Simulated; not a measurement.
**Photoemission of C(111) with F**

Wanted: the XPS lines and the band structure of C(111) with F.

Method: DFT, PBE, plane-wave PAW, scalar-relativistic; PAW set soft_1.

## Step 1: The starting structure

The cell holds 32 atoms: 4 F, 24 C and 4 H. Its edges and angles: a = 5.044 Å, b = 5.044 Å, c = 21.024 Å, α = 90.0°, β = 90.0°, γ = 60.0°. It derives from C. How the cell was made: terminated face; group: F; share of top atoms: 1; rest: H; oxygen in back bonds: 0; lower face: H. Regions: ad, 4 atoms (4 F); L1, 4 atoms (4 C); L2, 4 atoms (4 C); L3, 4 atoms (4 C); mid, 4 atoms (4 C); rest, 12 atoms (8 C and 4 H). Vacuum lies along c.

## Step 2: Relaxing the atoms

The cut or typed positions aren't at rest, and spectra shift with geometry, so the relaxation comes first. 12 atoms are held to stand for the bulk. A dipole correction cancels the field between unlike faces.

input.yaml

```yaml
crystal:
  lattice:
    - [5.044499777, 0.0, 0.0]
    - [2.5222498885, 4.3686649563, 0.0]
    - [0.0, 0.0, 21.0236689229]
  atoms:
    - { symbol: F, position: [0.0, 0.0, 0.667041941] }
    - { symbol: F, position: [0.5, 0.0, 0.667041941] }
    - { symbol: F, position: [0.0, 0.5, 0.667041941] }
    - { symbol: F, position: [0.5, 0.5, 0.667041941] }
    - { symbol: C, position: [0.0, 0.0, 0.606158182] }
    - { symbol: C, position: [0.5, 0.0, 0.606158182] }
    - { symbol: C, position: [0.0, 0.5, 0.606158182] }
    - { symbol: C, position: [0.5, 0.5, 0.606158182] }
    - { symbol: C, position: [0.833333333, 0.333333333, 0.581669016] }
    - { symbol: C, position: [0.333333333, 0.333333333, 0.581669016] }
    - { symbol: C, position: [0.833333333, 0.833333333, 0.581669016] }
    - { symbol: C, position: [0.333333333, 0.833333333, 0.581669016] }
    - { symbol: C, position: [0.833333333, 0.333333333, 0.50820152] }
    - { symbol: C, position: [0.333333333, 0.333333333, 0.50820152] }
    - { symbol: C, position: [0.833333333, 0.833333333, 0.50820152] }
    - { symbol: C, position: [0.333333333, 0.833333333, 0.50820152] }
    - { symbol: C, position: [0.166666667, 0.166666667, 0.483712355] }
    - { symbol: C, position: [0.666666667, 0.166666667, 0.483712355] }
    - { symbol: C, position: [0.166666667, 0.666666667, 0.483712355] }
    - { symbol: C, position: [0.666666667, 0.666666667, 0.483712355] }
    - { symbol: C, position: [0.166666667, 0.166666667, 0.410244859] }
    - { symbol: C, position: [0.666666667, 0.166666667, 0.410244859] }
    - { symbol: C, position: [0.166666667, 0.666666667, 0.410244859] }
    - { symbol: C, position: [0.666666667, 0.666666667, 0.410244859] }
    - { symbol: C, position: [0.0, 0.0, 0.385755694] }
    - { symbol: C, position: [0.5, 0.0, 0.385755694] }
    - { symbol: C, position: [0.0, 0.5, 0.385755694] }
    - { symbol: C, position: [0.5, 0.5, 0.385755694] }
    - { symbol: H, position: [0.0, 0.0, 0.332958059] }
    - { symbol: H, position: [0.5, 0.0, 0.332958059] }
    - { symbol: H, position: [0.0, 0.5, 0.332958059] }
    - { symbol: H, position: [0.5, 0.5, 0.332958059] }
kpoints:
  mp_grid: { grid: [6, 6, 1] }
scf:
  occupations: { method: fermi_dirac, width: 0.02 }
  n_extra_bands: 23
hamiltonian:
  xc: pbe
  pseudopotentials: { kind: paw, paw: { folder: soft_1 } }
output:
  forces: true
  write_potential: true
  volumetric_format: []
efield:
  axis: 3
  dipole_correction: true
relax:
  f_tol: 0.03
  max_steps: 70
  constraints: [{ sites: [20, 21, 22, 23, 24, 25, 26, 27, 28, 29, 30, 31] }]
```

Launch:

```sh
> dft run input.yaml --threads 4 --pin off --max-ram 11264MiB --backend cpu --events-out ev --progress --plain --runs-dir out
```

Numbers of over 12 decimals in the logs are rounded to 6 here.

The log of the run:

```text
scf.n_extra_bands = 23 over 64 filled bands (N_el = 128.0): the run solves 87 bands
Engine: dft, x86_64-unknown-linux-gnu
Pseudopotentials: kind: paw
Pseudopotential: F, paw, valence charge 7, recommended cutoff 420 eV (normal), soft_1/F.paw
Pseudopotential: C, paw, valence charge 4, recommended cutoff 420 eV (normal), soft_1/C.paw
Pseudopotential: H, paw, valence charge 1, recommended cutoff 420 eV (normal), soft_1/H.paw
Functional definition: PBE
  parameter kappa = 0.804
  parameter beta = 0.066725
  exchange = pbe_x(kappa = kappa, mu = beta*pi^2/3)
  correlation = pbe_c(beta = beta)
Crystal: 32 atoms, lattice volume = 463.314 Å³
Basis set: ecut = 420 eV, 9137 PW (Γ), exchange–correlation on 72×72×288 points (8 copies of the dense FFT grid, shifted against one another)
Bands: 87, of which v1, the nominal top of the filled ones, is band 64 counted from 1 (63 counted from 0)
Symmetry: 24 space group operations
Space group: P3m1 (ITA 156), of the structure as read, at distance tolerance 7.7e-5 Å
k-points: 7 of 36 (time reversal used)
Non-local potential: F, projectors of the file, l = 0: 2, l = 1: 2, l = 2: 1
Non-local potential: C, projectors of the file, l = 0: 2, l = 1: 2, l = 2: 1
Non-local potential: H, projectors of the file, l = 0: 2, l = 1: 1
PAW form: soft (Blöchl's): semilocal exchange-correlation on the pseudo side does not see the compensation charge
PAW one-centre angular grid: F, 110 points (default); XC on 64 Gauss nodes
PAW one-centre angular grid: C, 110 points (default); XC on 64 Gauss nodes
PAW one-centre angular grid: H, 110 points (default); XC on 64 Gauss nodes
Initial density: superposition of atomic densities (neutral atoms: chi_scale 0, normalization atom)
Initial wavefunctions: pseudopotential atomic-orbital guess
Functional: x = pbe(κ = 0.804, μ = 0.219515), c = pbe(β = 0.066725)
SCF iter   1: F=—  HF=-9322.940668 eV  |F-HF|=—  |Δ(HF+E_count)|=         —  Δρ=9.07e-2  dr2=2.92e1  ethr=3.10e-3  p=0.000 e·Å  D=8.86e-7 V/Å  ΔV_dip=-0.00 eV  dr2_dipole=2.23e-1  V_vac-E_F(+/−)=6.68/6.68 eV  ⟨swp⟩=9.0  Hψ=3726  notcnv=0  defer=32
efield: sawtooth ramp at fractional position 0.9500 (placed from the atoms, in the widest stretch of the axis that holds none; the zero of the levels goes with the place), width 0.1000; the density the first Hamiltonian is built on has a dipole p = 0.000 e·Å; the dipole correction subtracts the counter field D = 8.86e-7 V/Å, which shifts the + side's vacuum level by -0.00 eV against the − side's; the planar-averaged density in the ramp window peaks in size at 3.4e-6 e/Å³
preconditioner: auto → Resta (q_TF=auto, 2.202 Å⁻¹)  ε∞=2.3  [insulator: Δε(μ)=5.426 eV  Ē_g=17.213 eV  σ=0.020 eV  W_gap=1.00  n_scr=80 (ndim 8)  ℏωp=19.5 eV  f_vac=0.550  D(μ)=0.00/eV (n_scr^D=0)  ε∞_Penn≈2.3  vacuum switching on, ρ_ref=2.1e-2 e/Å³]
SCF iter   2: F=—  HF=-9314.397737 eV  |F-HF|=—  |Δ(HF+E_count)|=    8.54e0  Δρ=4.24e-2  dr2=5.54e0  ethr=3.10e-3  p=-0.312 e·Å  D=-1.22e-1 V/Å  ΔV_dip=2.56 eV  dr2_dipole=3.24e-3  V_vac-E_F(+/−)=5.96/3.40 eV  ⟨swp⟩=6.4  Hψ=1402  notcnv=0  defer=125
SCF iter   3: F=—  HF=-9312.891478 eV  |F-HF|=—  |Δ(HF+E_count)|=    1.51e0  Δρ=9.64e-3  dr2=3.15e-1  ethr=3.10e-3  p=-0.365 e·Å  D=-1.43e-1 V/Å  ΔV_dip=3.00 eV  dr2_dipole=1.81e-2  V_vac-E_F(+/−)=5.24/2.25 eV  ⟨swp⟩=6.7  Hψ=1310  notcnv=0  defer=126
SCF iter   4: F=—  HF=-9312.843596 eV  |F-HF|=—  |Δ(HF+E_count)|=   4.79e-2  Δρ=3.09e-3  dr2=2.30e-2  ethr=2.46e-4  p=-0.448 e·Å  D=-1.75e-1 V/Å  ΔV_dip=3.68 eV  dr2_dipole=1.73e-3  V_vac-E_F(+/−)=5.63/1.96 eV  ⟨swp⟩=7.3  Hψ=1590  notcnv=0  defer=126
SCF iter   5: F=—  HF=-9312.847527 eV  |F-HF|=—  |Δ(HF+E_count)|=   3.93e-3  Δρ=9.88e-4  dr2=4.83e-3  ethr=1.80e-5  p=-0.423 e·Å  D=-1.65e-1 V/Å  ΔV_dip=3.48 eV  dr2_dipole=1.13e-3  V_vac-E_F(+/−)=5.54/2.06 eV  ⟨swp⟩=6.1  Hψ=1182  notcnv=0  defer=127
SCF iter   6: F=—  HF=-9312.848360 eV  |F-HF|=—  |Δ(HF+E_count)|=   8.32e-4  Δρ=3.01e-4  dr2=3.46e-4  ethr=3.77e-6  p=-0.441 e·Å  D=-1.72e-1 V/Å  ΔV_dip=3.62 eV  dr2_dipole=3.31e-5  V_vac-E_F(+/−)=5.65/2.03 eV  ⟨swp⟩=4.6  Hψ=1140  notcnv=0  defer=125
SCF iter   7: F=—  HF=-9312.848573 eV  |F-HF|=—  |Δ(HF+E_count)|=   2.14e-4  Δρ=9.25e-5  dr2=2.34e-5  ethr=2.71e-7  p=-0.439 e·Å  D=-1.72e-1 V/Å  ΔV_dip=3.61 eV  dr2_dipole=1.90e-7  V_vac-E_F(+/−)=5.65/2.04 eV  ⟨swp⟩=2.4  Hψ=1064  notcnv=0  defer=122
SCF iter   8: F=-9312.848600 eV  HF=-9312.848602 eV  |F-HF|=1.31e-6  |Δ(HF+E_count)|=   2.81e-5  Δρ=2.70e-5  dr2=3.66e-6  ethr=1.76e-8  p=-0.440 e·Å  D=-1.72e-1 V/Å  ΔV_dip=3.61 eV  dr2_dipole=8.01e-8  V_vac-E_F(+/−)=5.65/2.04 eV  ⟨swp⟩=12.9  Hψ=6336  notcnv=0
SCF 1 converged in 8 iterations: F = -9312.848600 eV  dr2 = 3.66e-6
  greatest PAW one-centre occupation: 0.934 electrons in one spin orbital (limit 2), on the F atom at site 3 (counted from 0), in its partial waves of l = 0
relax step   1: F+E_penalty+E_count = -9312.84860029 eV  Δ(F+E_penalty+E_count) = +0.000e0 eV  max|allowed force component| = 4.527e0 eV/Å  Δτ_max = 0.0000 Å  (8 SCF iters, dr2 threshold 2.25e-5 eV, accepted)
Initial density: handed on by an earlier stage of this run
Initial wavefunctions: those handed on with the density
iter 1 solved again at ethr=1.71e-4 eV; its pass at ethr=3.10e-3 eV (dr2=2.19e-1 eV) is discarded
SCF iter   1: F=—  HF=-9313.503116 eV  |F-HF|=—  |Δ(HF+E_count)|=         —  Δρ=1.40e-2  dr2=2.23e-1  ethr=1.71e-4  p=-0.440 e·Å  D=-1.72e-1 V/Å  ΔV_dip=3.61 eV  dr2_dipole=1.41e-2  V_vac-E_F(+/−)=5.65/2.04 eV  ⟨swp⟩=2.6  Hψ=2562  notcnv=0  defer=115
efield: sawtooth ramp at fractional position 0.9500 (handed on by an earlier solve), width 0.1000; the density the first Hamiltonian is built on has a dipole p = -0.440 e·Å; the dipole correction subtracts the counter field D = -1.72e-1 V/Å, which shifts the + side's vacuum level by +3.61 eV against the − side's; the planar-averaged density in the ramp window peaks in size at 5.7e-6 e/Å³
preconditioner: auto → Resta (q_TF=auto, 2.202 Å⁻¹)  ε∞=2.4  [insulator: Δε(μ)=2.497 eV  Ē_g=16.315 eV  σ=0.020 eV  W_gap=1.00  n_scr=80 (ndim 8)  ℏωp=19.5 eV  f_vac=0.563  D(μ)=0.00/eV (n_scr^D=0)  ε∞_Penn≈2.4  vacuum switching on, ρ_ref=1.9e-2 e/Å³]
SCF iter   2: F=—  HF=-9313.451175 eV  |F-HF|=—  |Δ(HF+E_count)|=   5.19e-2  Δρ=6.03e-3  dr2=2.77e-2  ethr=1.71e-4  p=-0.497 e·Å  D=-1.94e-1 V/Å  ΔV_dip=4.08 eV  dr2_dipole=2.68e-4  V_vac-E_F(+/−)=6.07/1.99 eV  ⟨swp⟩=4.0  Hψ=1033  notcnv=0  defer=115
[...]
SCF iter   2: F=—  HF=-9313.585236 eV  |F-HF|=—  |Δ(HF+E_count)|=   1.16e-3  Δρ=1.16e-3  dr2=1.24e-3  ethr=5.48e-6  p=-0.564 e·Å  D=-2.20e-1 V/Å  ΔV_dip=4.63 eV  dr2_dipole=5.20e-5  V_vac-E_F(+/−)=6.66/2.03 eV  ⟨swp⟩=2.6  Hψ=1214  notcnv=0  defer=112
SCF iter   3: F=—  HF=-9313.585283 eV  |F-HF|=—  |Δ(HF+E_count)|=   4.73e-5  Δρ=4.90e-4  dr2=2.18e-4  ethr=9.71e-7  p=-0.568 e·Å  D=-2.22e-1 V/Å  ΔV_dip=4.66 eV  dr2_dipole=9.22e-6  V_vac-E_F(+/−)=6.68/2.02 eV  ⟨swp⟩=2.7  Hψ=891  notcnv=0  defer=112
SCF iter   4: F=—  HF=-9313.585339 eV  |F-HF|=—  |Δ(HF+E_count)|=   5.59e-5  Δρ=8.31e-5  dr2=1.14e-5  ethr=1.71e-7  p=-0.566 e·Å  D=-2.21e-1 V/Å  ΔV_dip=4.65 eV  dr2_dipole=6.73e-7  V_vac-E_F(+/−)=6.68/2.03 eV  ⟨swp⟩=2.4  Hψ=971  notcnv=0  defer=112
SCF iter   5: F=—  HF=-9313.585384 eV  |F-HF|=—  |Δ(HF+E_count)|=   4.50e-5  Δρ=1.93e-5  dr2=3.06e-6  ethr=8.91e-9  p=-0.567 e·Å  D=-2.21e-1 V/Å  ΔV_dip=4.65 eV  dr2_dipole=7.98e-7  V_vac-E_F(+/−)=6.68/2.02 eV  ⟨swp⟩=3.0  Hψ=1022  notcnv=0  defer=112
SCF iter   6: F=-9313.585383 eV  HF=-9313.585383 eV  |F-HF|=1.76e-8  |Δ(HF+E_count)|=   5.91e-7  Δρ=4.28e-6  dr2=3.89e-8  ethr=7.81e-11  p=-0.566 e·Å  D=-2.21e-1 V/Å  ΔV_dip=4.65 eV  dr2_dipole=4.04e-12  V_vac-E_F(+/−)=6.68/2.03 eV  ⟨swp⟩=10.1  Hψ=5368  notcnv=0
SCF 5 converged in 6 iterations: F = -9313.585383 eV  dr2 = 3.89e-8
relax step   5: F+E_penalty+E_count = -9313.58538335 eV  Δ(F+E_penalty+E_count) = -8.405e-3 eV  max|allowed force component| = 1.247e-2 eV/Å  Δτ_max = 0.0061 Å  (6 SCF iters, accepted)
NSCF: frozen V_eff on 7 k-points
the search or the solves at the SCF's close seem to have found levels that the self-consistency loop had missed (the run counts 7). By its estimate they hold under 1e-12 electrons; where the run keeps them, the occupations were computed again with them
WARN: The input density's exchange-correlation potential varies sharply where the density is thin. Do not read a vacuum level from v_tot or v_xc, or from such a field of the output density. On a cell that repeats whose density bears no net charge and no dipole along the vacuum's axis use v_es (v_loc + v_h of the components); under efield.dipole_correction with no amplitude use v_es + v_field, which holds any external [...]
SCF converged after 6 iterations
Free energy (F): -9313.585383 eV
Harris-Foulkes:  -9313.585383 eV  (|F-HF|=1.76e-8)
Internal energy: -9313.585383 eV  (E = F + TS)
E sigma→0 (E₀):  -9313.585383 eV
Fermi energy:    2.088904 eV
Dipole field:    D = -0.221183 V/Å  (p = -0.566325 e·Å, saw-weighted, corrected)
Work function:   Φ+ = 6.6759 eV   Φ− = 2.0260 eV
Levels:          The Fermi level and band energies are counted from a zero that moves with the ramp; work functions are not
--- Per-component energies (eV) ---
  E_band       = -1048.596800
  E_kinetic    = 2994.384921
  E_local      = -96041.435776  (includes V_loc(G=0)·N_el)
  E_nonlocal   = 901.797822
  E_hartree    = 46702.945754
  E_xc         = -1484.003795
  E_vxc        = -1848.870428  (∫ρ·V_xc dr)
  E_paw        = -3220.426244  (= ΣΔE_a)
  E_vpaw       = -477.912035  (= ΣTr[D̂ρ^β])
  E_aug_tail   = -0.001075  (compensation charges beyond the density's cutoff)
  E_efield     = 0.062631  (sawtooth field / dipole correction)
  E_vefield    = 17.559215  (∫n·V_field dr)
  E_ewald      = 40833.090379
  E_smearing   = -0.000000  (= −TS)
  E_closure    = -0.000000  (closes the sum)
  Σ components = -9313.585383   (vs F -9313.585383, Δ=0.00e0)
--- Forces (eV/Å), atoms counted from 1 ---
  atom   1  F     -0.00000000     0.00000000    -0.00406201
  atom   2  F     -0.00000000     0.00000000    -0.00406201
  atom   3  F      0.00000000     0.00000000    -0.00406201
  atom   4  F      0.00000000     0.00000000    -0.00406201
  atom   5  C      0.00000000    -0.00000000     0.00551955
  atom   6  C      0.00000000    -0.00000000     0.00551955
  atom   7  C      0.00000000    -0.00000000     0.00551955
  atom   8  C      0.00000000    -0.00000000     0.00551955
  atom   9  C      0.00000000     0.00000000    -0.00441543
  atom  10  C      0.00000000     0.00000000    -0.00441543
  atom  11  C     -0.00000000     0.00000000    -0.00441543
  atom  12  C      0.00000000     0.00000000    -0.00441543
  atom  13  C     -0.00000000    -0.00000000     0.01247252
  atom  14  C      0.00000000    -0.00000000     0.01247252
  atom  15  C     -0.00000000    -0.00000000     0.01247252
  atom  16  C      0.00000000    -0.00000000     0.01247252
  atom  17  C     -0.00000000     0.00000000    -0.00704932
  atom  18  C      0.00000000     0.00000000    -0.00704932
  atom  19  C      0.00000000     0.00000000    -0.00704932
  atom  20  C      0.00000000     0.00000000    -0.00704932
  atom  21  C     -0.00000000    -0.00000000    -0.88459571
  atom  22  C      0.00000000    -0.00000000    -0.88459571
  atom  23  C     -0.00000000    -0.00000000    -0.88459571
  atom  24  C     -0.00000000    -0.00000000    -0.88459571
  atom  25  C      0.00000000     0.00000000     0.76541275
  atom  26  C      0.00000000     0.00000000     0.76541275
  atom  27  C      0.00000000     0.00000000     0.76541275
  atom  28  C      0.00000000     0.00000000     0.76541275
  atom  29  H      0.00000000    -0.00000000     0.11688990
  atom  30  H      0.00000000    -0.00000000     0.11688990
  atom  31  H      0.00000000    -0.00000000     0.11688990
  atom  32  H      0.00000000    -0.00000000     0.11688990
  max |Σ_I F_I| component: 6.89e-4 eV/Å
--- Band table (eV; the first three rows and the last of 7) ---
  k-point 0: bands = [... 60 lower, -0.1434, -0.1434, 0.8523, 0.8523, 3.3117, 5.1186, 5.9963, 5.9963, ... 19 higher]
  k-point 1: bands = [... 60 lower, -0.7841, -0.4007, 0.2596, 0.6404, 3.4852, 5.3324, 5.7715, 6.2481, ... 19 higher]
  k-point 2: bands = [... 60 lower, -1.0091, -0.8411, -0.7430, 0.1436, 3.9792, 5.4706, 5.8977, 6.1761, ... 19 higher]
  k-point 6: bands = [... 60 lower, -1.7859, -0.9419, -0.9419, -0.9419, 5.2679, 5.2679, 5.2679, 7.2422, ... 19 higher]
--- Relaxed structure (5 steps of the walk, 4 accepted, 0 SCFs on fresh bases) ---
  F+E_penalty+E_count = -9313.58538335 eV   max|allowed force component| = 1.247e-2 eV/Å
  atoms:
    - { symbol: F, position: [6.605118217177229e-19, 0, 0.671324] }
    - { symbol: F, position: [0.5, 0, 0.671324] }
    - { symbol: F, position: [0.0, 0.5, 0.671324] }
    - { symbol: F, position: [0.5, 0.5, 0.671324] }
    - { symbol: C, position: [0, 0, 0.606137] }
    - { symbol: C, position: [0.5, 0, 0.606137] }
    - { symbol: C, position: [0.0, 0.5, 0.606137] }
    - { symbol: C, position: [0.5, 0.5, 0.606137] }
    - { symbol: C, position: [0.833333, 0.333333, 0.582084] }
    - { symbol: C, position: [0.333333, 0.333333, 0.582084] }
    - { symbol: C, position: [0.833333, 0.833333, 0.582084] }
    - { symbol: C, position: [0.333333, 0.833333, 0.582084] }
    - { symbol: C, position: [0.833333, 0.333333, 0.508275] }
    - { symbol: C, position: [0.333333, 0.333333, 0.508275] }
    - { symbol: C, position: [0.833333, 0.833333, 0.508275] }
    - { symbol: C, position: [0.333333, 0.833333, 0.508275] }
    - { symbol: C, position: [0.166667, 0.166667, 0.483769] }
    - { symbol: C, position: [0.666667, 0.166667, 0.483769] }
    - { symbol: C, position: [0.166667, 0.666667, 0.483769] }
    - { symbol: C, position: [0.666667, 0.666667, 0.483769] }
    - { symbol: C, position: [0.166667, 0.166667, 0.410245] }
    - { symbol: C, position: [0.666667, 0.166667, 0.410245] }
    - { symbol: C, position: [0.166667, 0.666667, 0.410245] }
    - { symbol: C, position: [0.666667, 0.666667, 0.410245] }
    - { symbol: C, position: [0.0, 0.0, 0.385756] }
    - { symbol: C, position: [0.5, 0.0, 0.385756] }
    - { symbol: C, position: [0.0, 0.5, 0.385756] }
    - { symbol: C, position: [0.5, 0.5, 0.385756] }
    - { symbol: H, position: [0.0, 0.0, 0.332958] }
    - { symbol: H, position: [0.5, 0.0, 0.332958] }
    - { symbol: H, position: [0.0, 0.5, 0.332958] }
    - { symbol: H, position: [0.5, 0.5, 0.332958] }
```

Wall time 88 s (4 threads of AMD EPYC (Zen 3), shared host); peak memory 1.2 GiB.

The steps of the relaxation:

```tsv
step	energy less that of the first step (eV)	largest force component (eV/Å)
1	0.0000	4.5266
2	-0.6032	1.8630
3	-0.7284	0.4539
4	-0.7133	0.6641
5	-0.7368	0.0125
```

Relaxation step 4 was tried and not accepted.

The run keeps the 24 symmetry operations that it works with, so distortions that break them were not tested.

The atoms that moved most (Å):

```tsv
atom	dx	dy	dz	length
F1	0.000	0.000	0.090	0.090
F2	0.000	0.000	0.090	0.090
F3	0.000	0.000	0.090	0.090
F4	0.000	0.000	0.090	0.090
C12	0.000	0.000	0.009	0.009
C11	0.000	0.000	0.009	0.009
C10	0.000	0.000	0.009	0.009
C9	0.000	0.000	0.009	0.009
```

Final coordinates:

```cif
data_structure
_symmetry_space_group_name_H-M 'P 1'
_symmetry_Int_Tables_number 1
_cell_length_a 5.0445
_cell_length_b 5.0445
_cell_length_c 21.0237
_cell_angle_alpha 90.000
_cell_angle_beta 90.000
_cell_angle_gamma 60.000
_cell_volume 463.31
loop_
_atom_site_label
_atom_site_type_symbol
_atom_site_fract_x
_atom_site_fract_y
_atom_site_fract_z
_atom_site_occupancy
F1 F 0.00000 0.00000 0.67132 1
F2 F 0.50000 0.00000 0.67132 1
F3 F 0.00000 0.50000 0.67132 1
F4 F 0.50000 0.50000 0.67132 1
C5 C 0.00000 0.00000 0.60614 1
C6 C 0.50000 0.00000 0.60614 1
C7 C 0.00000 0.50000 0.60614 1
C8 C 0.50000 0.50000 0.60614 1
C9 C 0.83333 0.33333 0.58208 1
C10 C 0.33333 0.33333 0.58208 1
C11 C 0.83333 0.83333 0.58208 1
C12 C 0.33333 0.83333 0.58208 1
C13 C 0.83333 0.33333 0.50828 1
C14 C 0.33333 0.33333 0.50828 1
C15 C 0.83333 0.83333 0.50828 1
C16 C 0.33333 0.83333 0.50828 1
C17 C 0.16667 0.16667 0.48377 1
C18 C 0.66667 0.16667 0.48377 1
C19 C 0.16667 0.66667 0.48377 1
C20 C 0.66667 0.66667 0.48377 1
C21 C 0.16667 0.16667 0.41024 1
C22 C 0.66667 0.16667 0.41024 1
C23 C 0.16667 0.66667 0.41024 1
C24 C 0.66667 0.66667 0.41024 1
C25 C 0.00000 0.00000 0.38576 1
C26 C 0.50000 0.00000 0.38576 1
C27 C 0.00000 0.50000 0.38576 1
C28 C 0.50000 0.50000 0.38576 1
H29 H 0.00000 0.00000 0.33296 1
H30 H 0.50000 0.00000 0.33296 1
H31 H 0.00000 0.50000 0.33296 1
H32 H 0.50000 0.50000 0.33296 1
```

This step gave:

```
free energy                                                         : -9313.5854 eV
Fermi energy                                                        : 2.089 eV
symmetry operations                                                 : 24
gap on the k-mesh                                                   : 2.459 eV
ionisation potential, upper face                                    : 7.913 eV
upper vacuum level less the lowest empty level (Kohn–Sham affinity) : 5.453 eV
ionisation potential, lower face                                    : 3.263 eV
```

The relaxation ends 23 meV an atom lower, with a largest force component of 0.012 eV/Å on the free atoms.

(Part 1 of 4 ends here.)

[Logs are printed without paths, hosts, clocks, repeated set-up lines and the standing remarks that a program may print on its own settings, such as how far it seeks lower states.]

[Hosts, paths, dates, database ids (printed as entryN), source tags and the programs' standing remarks are cut or masked in the printed files.]

[Maps of the electrostatic potential energy from the program leave out the sawtooth potential of an applied field or a dipole correction, so their vacuum need not be flat; work functions include it.]
